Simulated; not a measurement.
# Scatterers in a linear Ir chain

Which defect blocks the current most, and in which spin?

Calculated with an electronic-structure code; DFT PBEsol, plane waves, PAW; relaxation of a chain's period, in the first sound run; inputs show where later runs differ.

## Step 1: Starting point

The cell holds 1 atom: 1 Ir. Its edges and angles: a = 7.500 Å, b = 7.500 Å, c = 2.623 Å, α = 90.0°, β = 90.0°, γ = 90.0°. Vacuum lies along a and b. The structure's axis is c.

## Step 2: Relaxation of atoms and period

Band widths follow the bond lengths, so the chain is relaxed first. The atoms and the third cell vector are free; the box across stays fixed as vacuum. Moments are seeded so that a magnetic state can form if it lies lower. A Fermi-Dirac smearing is set since the result may be a metal. The pressure printed is a third of the stress's trace over the whole box, vacuum included; only the stress along the axis is relaxed.

Contents of input.yaml:

```yaml
crystal:
  lattice:
    - [7.5, 0.0, 0.0]
    - [0.0, 7.5, 0.0]
    - [0.0, 0.0, 2.6226]
  atoms:
    - { symbol: Ir, position: [0.5, 0.5, 0.0], spin: 1.0 }
magnetization:
  spin_polarized: true
kpoints:
  mp_grid: { grid: [1, 1, 31] }
scf:
  occupations: { method: fermi_dirac, width: 0.05 }
hamiltonian:
  xc: pbesol
relax:
  cell: { fix: [a, b, alpha, beta, gamma] }
  max_steps: 60
```

Run with:

```
$ dft run input.yaml --threads 4 --pin off --max-ram 8192MiB --backend cpu --events-out ev --progress --plain --runs-dir out
```

Numbers of over 12 decimals in the logs are rounded to 6 here.

What it wrote:

```text
Engine: dft, aarch64-unknown-linux-gnu
Pseudopotentials: kind: paw
Pseudopotential: Ir, paw, valence charge 17, recommended cutoff 420 eV (normal), Ir.paw
Functional definition: PBEsol
  exchange = pbesol_x
  correlation = pbesol_c
Crystal: 1 atoms, lattice volume = 147.521 Å³
Basis set: ecut = 420 eV, 2913 PW (Γ), exchange–correlation on 108×108×36 points (8 copies of the dense FFT grid, shifted against one another)
Bands: 13, of which v1, the nominal top of the filled ones, is band 9 counted from 1 (8 counted from 0)
Symmetry: 16 space group operations
Space group: P4/mmm (ITA 123), of the structure as read, at distance tolerance 5.3e-5 Å
Magnetic group: BNS 123.339 (UNI 999), of the structure as read, at distance tolerance 5.3e-5 Å
k-points: 16 of 31
Non-local potential: Ir, projectors of the file, l = 0: 3, l = 1: 2, l = 2: 2, l = 3: 1
PAW form: soft (Blöchl's): semilocal exchange-correlation on the pseudo side does not see the compensation charge
PAW frozen core: Ir, regenerated for the run's functional, and the local potential with it (the file was generated under x = pbe(κ = 0.804, μ = 0.219515), c = pbe(β = 0.066725))
PAW one-centre angular grid: Ir, 590 points (default); XC on 64 Gauss nodes
Initial density: superposition of atomic densities (neutral atoms: chi_scale 0, normalization atom)
Starting moments: Σ|m| = 1 μB on 1 of 1 site
Initial wavefunctions: pseudopotential atomic-orbital guess
Functional: x = pbesol(κ = 0.804, μ = 0.123457), c = pbesol(β = 0.046)
iter 1 solved again at ethr=6.24e-4 eV; its pass at ethr=3.10e-3 eV (dr2=1.06e-1 eV) is discarded
SCF iter   1: F=—  HF=-11793.470380 eV  |F-HF|=—  |Δ(HF+E_count)|=         —  Δρ=1.15e-2 (↑1.15e-2 ↓5.93e-3)  dr2=1.07e-1  dr2_m=7.84e-2  M=1.171 μB ∫|m|=1.172 μB  β_m=0.30  ethr=6.24e-4  ⟨swp⟩=1.0  Hψ=2975  notcnv=0
Mixer restart at iter 1: flushing history
preconditioner: auto → LDOS  [metal: Δε(μ)=0.057 eV  Ē_g=5.814 eV  σ=0.050 eV  W_gap=0.27  n_scr=20 (ndim 8)  ℏωp=9.2 eV  f_vac=0.678  D(μ)=3.56/eV (n_scr^D=20)]
spin=Collinear: LDOS preconditioning applied to the charge; magnetization (m = ρ↑ − ρ↓) channel mixes plain (no charge-response kernel on spin).
SCF iter   2: F=—  HF=-11793.648986 eV  |F-HF|=—  |Δ(HF+E_count)|=         —  Δρ=9.23e-3 (↑9.23e-3 ↓6.87e-3)  dr2=4.16e-2  dr2_m=7.62e-2  M=1.456 μB ∫|m|=1.457 μB  β_m=0.30  ethr=6.24e-4  ⟨swp⟩=2.2  Hψ=547  notcnv=0
Mixer restart at iter 2: flushing history
SCF iter   3: F=—  HF=-11793.714783 eV  |F-HF|=—  |Δ(HF+E_count)|=   6.58e-2  Δρ=6.60e-3 (↑6.60e-3 ↓5.25e-3)  dr2=1.77e-2  dr2_m=4.18e-2  M=1.495 μB ∫|m|=1.496 μB  β_m=0.65  ethr=2.45e-4  ⟨swp⟩=2.4  Hψ=616  notcnv=0
SCF iter   4: F=—  HF=-11793.789510 eV  |F-HF|=—  |Δ(HF+E_count)|=   7.47e-2  Δρ=9.31e-4 (↑9.30e-4 ↓9.31e-4)  dr2=8.83e-4  dr2_m=6.88e-4  M=1.579 μB ∫|m|=1.580 μB  β_m=0.72  ethr=1.04e-4  ⟨swp⟩=2.3  Hψ=832  notcnv=0
SCF iter   5: F=—  HF=-11793.790567 eV  |F-HF|=—  |Δ(HF+E_count)|=   1.06e-3  Δρ=3.33e-4 (↑2.90e-4 ↓3.33e-4)  dr2=1.84e-4  dr2_m=6.66e-5  M=1.588 μB ∫|m|=1.589 μB  β_m=0.84  ethr=5.19e-6  ⟨swp⟩=2.2  Hψ=795  notcnv=0
SCF iter   6: F=—  HF=-11793.790686 eV  |F-HF|=—  |Δ(HF+E_count)|=   1.19e-4  Δρ=6.43e-5 (↑6.43e-5 ↓5.91e-5)  dr2=3.16e-6  dr2_m=3.16e-6  M=1.593 μB ∫|m|=1.594 μB  β_m=0.81  ethr=1.08e-6  ⟨swp⟩=2.2  Hψ=680  notcnv=0
SCF iter   7: F=—  HF=-11793.790688 eV  |F-HF|=—  |Δ(HF+E_count)|=   1.86e-6  Δρ=3.31e-5 (↑2.51e-5 ↓3.31e-5)  dr2=5.82e-7  dr2_m=8.80e-7  M=1.595 μB ∫|m|=1.596 μB  β_m=0.91  ethr=1.86e-8  ⟨swp⟩=2.2  Hψ=670  notcnv=0
SCF iter   8: F=—  HF=-11793.790690 eV  |F-HF|=—  |Δ(HF+E_count)|=   2.40e-6  Δρ=1.57e-5 (↑1.57e-5 ↓8.76e-6)  dr2=2.75e-7  dr2_m=1.61e-7  M=1.596 μB ∫|m|=1.598 μB  β_m=0.88  ethr=3.43e-9  ⟨swp⟩=2.0  Hψ=743  notcnv=0
SCF iter   9: F=—  HF=-11793.790690 eV  |F-HF|=—  |Δ(HF+E_count)|=   1.07e-8  Δρ=8.43e-6 (↑8.43e-6 ↓6.28e-6)  dr2=5.16e-8  dr2_m=6.12e-8  M=1.597 μB ∫|m|=1.598 μB  β_m=0.94  ethr=1.62e-9  ⟨swp⟩=2.3  Hψ=638  notcnv=0
SCF iter  10: F=—  HF=-11793.790690 eV  |F-HF|=—  |Δ(HF+E_count)|=   7.26e-8  Δρ=1.90e-6 (↑1.41e-6 ↓1.90e-6)  dr2=4.69e-9  dr2_m=2.31e-9  M=1.597 μB ∫|m|=1.599 μB  β_m=0.89  ethr=3.03e-10  ⟨swp⟩=2.1  Hψ=680  notcnv=0
SCF iter  11: F=-11793.790690 eV  HF=-11793.790690 eV  |F-HF|=5.28e-11  |Δ(HF+E_count)|=   2.93e-9  Δρ=3.15e-7 (↑1.43e-7 ↓3.15e-7)  dr2=1.61e-10  dr2_m=4.91e-11  M=1.597 μB ∫|m|=1.598 μB  ethr=2.76e-11  ⟨swp⟩=1.4  Hψ=1213  notcnv=0
SCF 1 converged in 11 iterations: F = -11793.790690 eV  dr2 = 1.61e-10
  greatest PAW one-centre occupation: 1.000 electrons in one spin orbital (limit 2), on the Ir atom at site 0 (counted from 0), in its partial waves of l = 1
relax step   1: F+E_penalty+E_count = -11793.79069015 eV  Δ(F+E_penalty+E_count) = +0.000e0 eV  max|allowed force component| = 0.000e0 eV/Å  Δτ_max = 0.0000 Å  P = -3.217 GPa  Ω = 147.521 Å³  fix = [a, b, alpha, beta, gamma]  reactions: a -0.113, b -0.113 GPa  (11 SCF iters, dr2 threshold 1.00e-7 eV, accepted)
Crystal: 1 atoms, lattice volume = 140.330 Å³
Basis set: ecut = 420 eV, 2745 PW (Γ), exchange–correlation on 108×108×36 points (8 copies of the dense FFT grid, shifted against one another)
Initial density: handed on by an earlier stage of this run
Starting moments: Σ|m| = 1 μB on 1 of 1 site; this step starts from the density that it was given
Initial wavefunctions: those handed on with the density
iter 1 solved again at ethr=1.80e-5 eV; its pass at ethr=3.10e-3 eV (dr2=3.05e-3 eV) is discarded
SCF iter   1: F=—  HF=-11794.207069 eV  |F-HF|=—  |Δ(HF+E_count)|=         —  Δρ=5.06e-3 (↑5.06e-3 ↓4.05e-3)  dr2=3.06e-3  dr2_m=2.49e-2  M=1.283 μB ∫|m|=1.286 μB  β_m=0.30  ethr=1.80e-5  ⟨swp⟩=1.6  Hψ=3076  notcnv=0
preconditioner: auto → LDOS  [metal: Δε(μ)=0.044 eV  Ē_g=6.332 eV  σ=0.050 eV  W_gap=0.21  n_scr=20 (ndim 8)  ℏωp=9.4 eV  f_vac=0.692  D(μ)=2.99/eV (n_scr^D=20)]
spin=Collinear: LDOS preconditioning applied to the charge; magnetization (m = ρ↑ − ρ↓) channel mixes plain (no charge-response kernel on spin).
SCF iter   2: F=—  HF=-11794.205790 eV  |F-HF|=—  |Δ(HF+E_count)|=   1.28e-3  Δρ=3.88e-3 (↑3.88e-3 ↓3.37e-3)  dr2=1.35e-3  dr2_m=1.60e-2  M=1.248 μB ∫|m|=1.250 μB  β_m=0.60  ethr=1.80e-5  ⟨swp⟩=1.9  Hψ=445  notcnv=0
SCF iter   3: F=—  HF=-11794.208342 eV  |F-HF|=—  |Δ(HF+E_count)|=   2.55e-3  Δρ=1.15e-3 (↑1.15e-3 ↓8.57e-4)  dr2=2.25e-4  dr2_m=1.18e-3  M=1.114 μB ∫|m|=1.118 μB  β_m=0.75  ethr=7.92e-6  ⟨swp⟩=2.0  Hψ=816  notcnv=0
[...]
SCF iter   5: F=—  HF=-11794.554365 eV  |F-HF|=—  |Δ(HF+E_count)|=   1.15e-5  Δρ=4.19e-5 (↑3.97e-5 ↓4.19e-5)  dr2=8.77e-7  dr2_m=1.58e-6  M=0.728 μB ∫|m|=0.730 μB  β_m=0.80  ethr=1.94e-7  ⟨swp⟩=2.7  Hψ=682  notcnv=0
SCF iter   6: F=—  HF=-11794.554369 eV  |F-HF|=—  |Δ(HF+E_count)|=   3.51e-6  Δρ=1.12e-5 (↑1.06e-5 ↓1.12e-5)  dr2=1.83e-7  dr2_m=8.62e-8  M=0.726 μB ∫|m|=0.728 μB  β_m=0.90  ethr=5.16e-9  ⟨swp⟩=2.0  Hψ=688  notcnv=0
SCF iter   7: F=—  HF=-11794.554369 eV  |F-HF|=—  |Δ(HF+E_count)|=   3.83e-7  Δρ=3.18e-6 (↑1.90e-6 ↓3.18e-6)  dr2=1.63e-8  dr2_m=2.60e-9  M=0.725 μB ∫|m|=0.728 μB  β_m=0.81  ethr=1.08e-9  ⟨swp⟩=2.1  Hψ=683  notcnv=0
iter 8 did not close the SCF: its close was put off for a magnetic moment that had not settled (scf_convergence_deferred on its scf_iter line)
SCF iter   8: F=-11794.554369 eV  HF=-11794.554369 eV  |F-HF|=4.62e-10  |Δ(HF+E_count)|=   3.27e-9  Δρ=1.03e-6 (↑7.65e-7 ↓1.03e-6)  dr2=4.55e-10  dr2_m=7.91e-10  M=0.725 μB ∫|m|=0.728 μB  β_m=0.85  ethr=9.56e-11  ⟨swp⟩=1.8  Hψ=1334  notcnv=0
SCF iter   9: F=-11794.554369 eV  HF=-11794.554369 eV  |F-HF|=3.09e-11  |Δ(HF+E_count)|=  8.57e-10  Δρ=1.63e-7 (↑1.17e-7 ↓1.63e-7)  dr2=1.83e-11  dr2_m=1.91e-11  M=0.725 μB ∫|m|=0.728 μB  ethr=2.68e-12  ⟨swp⟩=1.0  Hψ=1246  notcnv=0
SCF 3 converged in 9 iterations: F = -11794.554369 eV  dr2 = 1.83e-11
relax step   3: F+E_penalty+E_count = -11794.55436922 eV  Δ(F+E_penalty+E_count) = -3.438e-1 eV  max|allowed force component| = 0.000e0 eV/Å  Δτ_max = 0.0000 Å  P = -2.056 GPa  Ω = 133.249 Å³  energy of the carried Pulay correction = +6.179e-4 eV  fix = [a, b, alpha, beta, gamma]  reactions: a -0.115, b -0.115 GPa  (9 SCF iters, dr2 threshold 1.00e-7 eV, accepted)
[...]
relax step   4: F+E_penalty+E_count = -11794.67698124 eV  Δ(F+E_penalty+E_count) = -1.226e-1 eV  max|allowed force component| = 0.000e0 eV/Å  Δτ_max = 0.0000 Å  P = +0.364 GPa  Ω = 126.057 Å³  energy of the carried Pulay correction = +9.428e-4 eV  fix = [a, b, alpha, beta, gamma]  reactions: a -0.115, b -0.115 GPa  (8 SCF iters, dr2 threshold 1.00e-7 eV, accepted)
[...]
relax step   5: F+E_penalty+E_count = -11794.68100447 eV  Δ(F+E_penalty+E_count) = -4.023e-3 eV  max|allowed force component| = 0.000e0 eV/Å  Δτ_max = 0.0000 Å  P = -0.086 GPa  Ω = 127.080 Å³  energy of the carried Pulay correction = +8.960e-4 eV  fix = [a, b, alpha, beta, gamma]  reactions: a -0.115, b -0.115 GPa  (8 SCF iters, dr2 threshold 1.00e-7 eV, accepted)
Basis set: ecut = 420 eV, 2479 PW (Γ), exchange–correlation on 108×108×32 points (8 copies of the dense FFT grid, shifted against one another)
Initial wavefunctions: pseudopotential atomic-orbital guess (no wavefunctions were taken with the density)
iter 1 solved again at ethr=2.00e-7 eV; its pass at ethr=3.10e-3 eV (dr2=3.40e-5 eV) is discarded
SCF iter   1: F=—  HF=-11794.679560 eV  |F-HF|=—  |Δ(HF+E_count)|=         —  Δρ=1.14e-4 (↑1.14e-4 ↓1.14e-4)  dr2=1.07e-5  dr2_m=1.12e-7  M=0.630 μB ∫|m|=0.631 μB  β_m=0.65  ethr=2.00e-7  ⟨swp⟩=3.4  Hψ=3612  notcnv=0
preconditioner: auto → LDOS  [metal: Δε(μ)=0.036 eV  Ē_g=7.319 eV  σ=0.050 eV  W_gap=0.17  n_scr=8 (ndim 8)  ℏωp=9.9 eV  f_vac=0.699  D(μ)=2.08/eV (n_scr^D=12)]
spin=Collinear: LDOS preconditioning applied to the charge; magnetization (m = ρ↑ − ρ↓) channel mixes plain (no charge-response kernel on spin).
SCF iter   2: F=—  HF=-11794.679558 eV  |F-HF|=—  |Δ(HF+E_count)|=   1.81e-6  Δρ=3.84e-5 (↑3.84e-5 ↓3.66e-5)  dr2=8.50e-7  dr2_m=1.69e-7  M=0.630 μB ∫|m|=0.631 μB  β_m=0.57  ethr=6.30e-8  ⟨swp⟩=2.0  Hψ=665  notcnv=0
SCF iter   3: F=—  HF=-11794.679559 eV  |F-HF|=—  |Δ(HF+E_count)|=   8.05e-7  Δρ=1.31e-5 (↑1.26e-5 ↓1.31e-5)  dr2=9.14e-8  dr2_m=9.89e-8  M=0.630 μB ∫|m|=0.632 μB  β_m=0.79  ethr=5.00e-9  ⟨swp⟩=1.7  Hψ=525  notcnv=0
SCF iter   4: F=—  HF=-11794.679559 eV  |F-HF|=—  |Δ(HF+E_count)|=   1.30e-7  Δρ=2.88e-6 (↑2.51e-6 ↓2.88e-6)  dr2=2.69e-9  dr2_m=7.10e-9  M=0.631 μB ∫|m|=0.632 μB  β_m=0.89  ethr=5.38e-10  ⟨swp⟩=2.6  Hψ=633  notcnv=0
SCF iter   5: F=—  HF=-11794.679559 eV  |F-HF|=—  |Δ(HF+E_count)|=   9.89e-9  Δρ=5.00e-7 (↑5.00e-7 ↓4.77e-7)  dr2=2.98e-10  dr2_m=1.74e-10  M=0.631 μB ∫|m|=0.632 μB  β_m=0.85  ethr=1.58e-11  ⟨swp⟩=2.5  Hψ=707  notcnv=0
SCF iter   6: F=—  HF=-11794.679559 eV  |F-HF|=—  |Δ(HF+E_count)|=   5.69e-9  Δρ=1.45e-7 (↑1.45e-7 ↓1.26e-7)  dr2=4.00e-11  dr2_m=5.43e-12  M=0.631 μB ∫|m|=0.632 μB  β_m=0.91  ethr=1.75e-12  ⟨swp⟩=2.4  Hψ=688  notcnv=0
SCF iter   7: F=-11794.679559 eV  HF=-11794.679559 eV  |F-HF|=7.28e-12  |Δ(HF+E_count)|=  6.91e-11  Δρ=5.01e-8 (↑5.01e-8 ↓4.21e-8)  dr2=1.89e-12  dr2_m=1.89e-12  M=0.631 μB ∫|m|=0.632 μB  ethr=1.00e-12  ⟨swp⟩=4.0  Hψ=1709  notcnv=0
SCF 6 converged in 7 iterations: F = -11794.679559 eV  dr2 = 1.89e-12
relax step   6: F+E_penalty+E_count = -11794.67955927 eV  Δ(F+E_penalty+E_count) = +1.445e-3 eV  max|allowed force component| = 0.000e0 eV/Å  Δτ_max = 0.0000 Å  P = -0.085 GPa  Ω = 127.080 Å³  fix = [a, b, alpha, beta, gamma]  reactions: a -0.113, b -0.113 GPa  stress off target by 2.99e-2 GPa on what of the cell is left free  SCF on the basis re-selected at this cell (its energy is not comparable with the rows above)  (7 SCF iters)
basis re-selected at this cell: Δ(F+E_penalty+E_count) = +1.445e-3 eV, ΔP = +0.001 GPa vs the last step (what re-selecting the basis moved, of the pressure what is left beyond the Pulay correction that the steps carried, after the strain that the cell walked since its last selection, with what the two solves' SCF thresholds leave and, on support functions, any second-order correction that the steps lacked; it is no measure of the basis error at this ecutwfc). The dense FFT grid was sized anew with the basis: this SCF ran on 54×54×16 points, the steps before it on 54×54×18, so part of this shift can come from that change (see relax.cell in the input reference). [rest of the remark cut]
SCF converged after 7 iterations
Magnetization: 0.6306 μB (8.8153 up, 8.1847 down)
Absolute magnetization: 0.6318 μB (∫|ρ↑−ρ↓|, with the PAW one-centre terms)
Spin contamination: 0.0009 ħ² per cell (⟨S²⟩ above its minimum at these occupations)
Per-site moments (μB) at R_I (Å): [(0.441685, 0.931923)]
Free energy (F): -11794.679559 eV
Harris-Foulkes:  -11794.679559 eV  (|F-HF|=7.28e-12)
Internal energy: -11794.662478 eV  (E = F + TS)
E sigma→0 (E₀):  -11794.671018 eV
Entropy (-TS):   -0.017082 eV (-17.082 meV/atom)
Fermi energy:    -2.385532 eV
--- Per-component energies (eV) ---
  E_band       = -534.291531
  E_kinetic    = 619.859219
  E_local      = -4747.254338  (includes V_loc(G=0)·N_el)
  E_nonlocal   = 80.224665
  E_hartree    = 2021.167332
  E_xc         = -261.555126
  E_vxc        = -293.014445  (∫ρ·V_xc dr)
  E_paw        = -9090.013504  (= ΣΔE_a)
  E_vpaw       = -236.441275  (= ΣTr[D̂ρ^β])
  E_aug_tail   = 0.000064  (compensation charges beyond the density's cutoff)
  E_ewald      = -417.356075
  E_core_change = 0.265285  (= ΣΔE_core)
  E_smearing   = -0.017082  (= −TS)
  E_closure    = -0.000000  (closes the sum)
  Σ components = -11794.679559   (vs F -11794.679559, Δ=0.00e0)
--- Forces (eV/Å), atoms counted from 1 ---
  atom   1  Ir     0.00000000    -0.00000000     0.00000000
  max |Σ_I F_I| component: 2.52e-29 eV/Å
--- Stress (GPa, compression-positive) ---
       -0.112671       0.000000       0.000000
        0.000000      -0.112671       0.000000
        0.000000       0.000000      -0.029881
  P = ⅓ Tr σ = -0.0851 GPa (-0.851 kbar)
--- Relaxed structure (5 steps of the walk, 5 accepted, 1 SCFs on fresh bases) ---
  F+E_penalty+E_count = -11794.67955927 eV   max|allowed force component| = 0.000e0 eV/Å   (the final SCF, on the basis selected at the relaxed cell)
  cell:  # Å, volume = 127.0804 Å³
    - [7.5, 0.0, 0.0]
    - [0.0, 7.5, 0.0]
    - [0.0, 0.0, 2.259208]
  atoms:
    - { symbol: Ir, position: [0.5, 0.5, 0.0] }
```

The job ended after 7.7 s (4 threads of Arm Neoverse V1, shared host; peak memory 0.41 GiB).

Step by step:

```
step  energy less that of the first step (eV)  largest force component (eV/Å)  pressure (GPa)  volume (Å³)
   1                                   0.0000                          0.0000           -3.22       147.52
   2                                  -0.4199                          0.0000           -3.10       140.33
   3                                  -0.7637                          0.0000           -2.06       133.25
   4                                  -0.8863                          0.0000            0.36       126.06
   5                                  -0.8903                          0.0000           -0.09       127.08
  6*                                  -0.8889                          0.0000           -0.09       127.08
```

Relaxation steps marked * repeat the geometry before them on a plane-wave basis chosen anew for their cell, so energy and pressure can jump there.

```
cell as run  before  after   change
      c (Å)   2.623  2.259  -13.9 %
```

The relaxed structure:

```xyz
1
Lattice="7.5000 0.0000 0.0000 0.0000 7.5000 0.0000 0.0000 0.0000 2.2592" Properties=species:S:1:pos:R:3
Ir    3.7500    3.7500    0.0000
```

This step gave:

| Property | Result |
| --- | --- |
| energy at zero smearing | -11794.6710 eV |
| total moment | 0.6306 μB |
| absolute moment | 0.6318 μB |
| cell length along the wire | 2.259 Å |

Site moment by atom:

```
atom  site moment (μB)
 Ir1             0.442
```

The cell's length comes to 2.259 Å with an absolute moment of 0.63 μB a cell. That is -14 % against the start, more than a small adjustment.

The cell shrank by 13.9 % in its periodic edges.

(Part 1 of 6 ends here.)

[Logs are printed without paths, hosts, clocks, repeated set-up lines and the standing remarks that a program may print on its own settings, such as how far it seeks lower states.]

[Hosts, paths, dates, database ids (printed as entryN), source tags and the programs' standing remarks are cut or masked in the printed files.]
